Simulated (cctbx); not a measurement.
## Accept or mend?

Cell a = 8.6420 Å, b = 8.6420 Å, c = 4.2610 Å, α = 90.00°, β = 90.00°, γ = 90.00°; space group P4/mmm (no. 123).

The data are simulated with cctbx, not measured: Mo Kα, λ = 0.71073 Å, to d = 0.6 Å, 50 % of the full sphere, strongest reflection 70000 counts, noise from counting, a 4 % proportional error and a noise floor of 15 counts (s.d.); no absorption.

An anisotropic refinement with weights 1/σ² prints:

```text
Rint 0.037, 496 unique reflections to 0.60 A
cycle     R1     wR2    GooF  max shift (A)
   1  0.0844  0.2199   8.495   0.01517
  12  0.0825  0.1663   6.424   0.02586
final R1 0.0824 wR2 0.1662 GooF 6.420  parameters 34  data/parameter 14.6
atom        x        y        z      Ueq    occ   su(xyz)  su(Uiso or U11)
W1     0.00000  0.00000  0.00000   0.0063  1.000  0.00000  0.0003
In1    0.50000  0.50000  0.00000   0.0086  1.000  0.00000  0.0004
Mg1    0.74546  0.74546  0.00000   0.0135  1.000  0.00040  0.0014
Mg2    0.75188  0.50000  0.50000   0.0181  1.000  0.00077  0.0026
Mg3    0.74328  0.00000  0.50000   0.0324  1.000  0.00103  0.0036
Mg4    0.50000  0.00000  0.00000   0.0224  1.000  0.00000  0.0038
O1     0.50000  0.77856  0.00000   2.6792  1.000  0.17826  9.6811
O2     0.50000  0.50000  0.50000   0.0431  1.000  0.00000  0.0094
O3     0.50000  0.00000  0.50000   0.0436  1.000  0.00000  0.0110
O4     0.00000  0.00000  0.50000   0.0312  1.000  0.00000  0.0072
O5     0.74714  0.74714  0.50000   0.0405  1.000  0.00116  0.0050
difference map: max 26.64 min -2.05 rms 1.28
Q1    0.0000  0.2646  0.0000    4   26.71  2.03 A from Mg4
Q2    0.2378  0.5000  0.0000    4   24.79  0.14 A from O1
Q3    0.0000  0.0000  0.0000    1   11.90  0.00 A from W1
Q4    0.5000  0.5000  0.0000    1   11.50  0.00 A from In1
Q5    0.5000  0.5000  0.5000    1   10.31  0.00 A from O2
Q6    0.0000  0.0000  0.5000    1    9.97  0.00 A from O4
```

**Question.** Can this result stand? If not, what is the likely fault?

Mend it. The fault: an atom left out, O at (0, 0.7362, 0). Against the right model at the same level, R1 goes from 0.0107 to 0.0824 and GooF from 0.93 to 6.42, U of O5 swells from 0.0177 to 0.0405 Å² and the top difference peak, 26.7 e/Å³, lies 2.03 Å from Mg4. Q1 is the missing atom. With scattering power missing, scale and phases suffer, so peaks may also grow on the heavy atoms. The fit had not settled when the cycles ran out.

The compound is Mg14InWO16. The right model at the same level gives:

```text
Rint 0.037, 496 unique reflections to 0.60 A
cycle     R1     wR2    GooF  max shift (A)
   1  0.0261  0.0681   2.640   0.00337
   2  0.0107  0.0239   0.927   0.00000
final R1 0.0107 wR2 0.0239 GooF 0.927  parameters 38  data/parameter 13.1
atom        x        y        z      Ueq    occ   su(xyz)  su(Uiso or U11)
W1     0.00000  0.00000  0.00000   0.0069  1.000  0.00000  0.0000
In1    0.50000  0.50000  0.00000   0.0086  1.000  0.00000  0.0001
Mg1    0.74589  0.74589  0.00000   0.0095  1.000  0.00005  0.0002
Mg2    0.75204  0.50000  0.50000   0.0135  1.000  0.00009  0.0003
Mg3    0.74390  0.00000  0.50000   0.0256  1.000  0.00012  0.0004
Mg4    0.50000  0.00000  0.00000   0.0181  1.000  0.00000  0.0005
O1     0.50000  0.76130  0.00000   0.0182  1.000  0.00022  0.0008
O2     0.00000  0.73579  0.00000   0.0153  1.000  0.00019  0.0007
O3     0.50000  0.50000  0.50000   0.0184  1.000  0.00000  0.0008
O4     0.50000  0.00000  0.50000   0.0202  1.000  0.00000  0.0010
O5     0.00000  0.00000  0.50000   0.0132  1.000  0.00000  0.0007
O6     0.74767  0.74767  0.50000   0.0177  1.000  0.00012  0.0004
difference map: max 0.57 min -0.54 rms 0.11
Q1    0.1333  0.1333  0.2172    8    0.59  1.74 A from Mg1
Q2    0.4011  0.4011  0.5000    4    0.58  1.21 A from O3
Q3    0.3696  0.5000  0.0000    4    0.37  1.13 A from In1
Q4    0.0000  0.0000  0.2741    2    0.37  0.96 A from O5
Q5    0.2273  0.2273  0.4003    8    0.35  0.52 A from O6
Q6    0.1467  0.3861  0.0000    8    0.34  1.27 A from O1
```

Isotropic U is held between 0.0001 and 1 Å² by the program, and listed peak heights are interpolated, so they can pass the grid's maximum.

The model was made for the exercise: a known structure type with other elements put in, its volume estimated, not relaxed; displacement parameters are assumed.

Run times and hardware (cctbx, Mg14InWO16), all on 1 thread of Arm Neoverse N1, shared host:

| run | wall time |
| --- | --- |
| refinement | 0.79 s |
| refinement (altered settings) | 2.2 s |

[Middle refinement cycles are left out of these outputs.]

[Logs are printed without paths, hosts, clocks, repeated set-up lines and the standing remarks that a program may print on its own settings, such as how far it seeks lower states.]
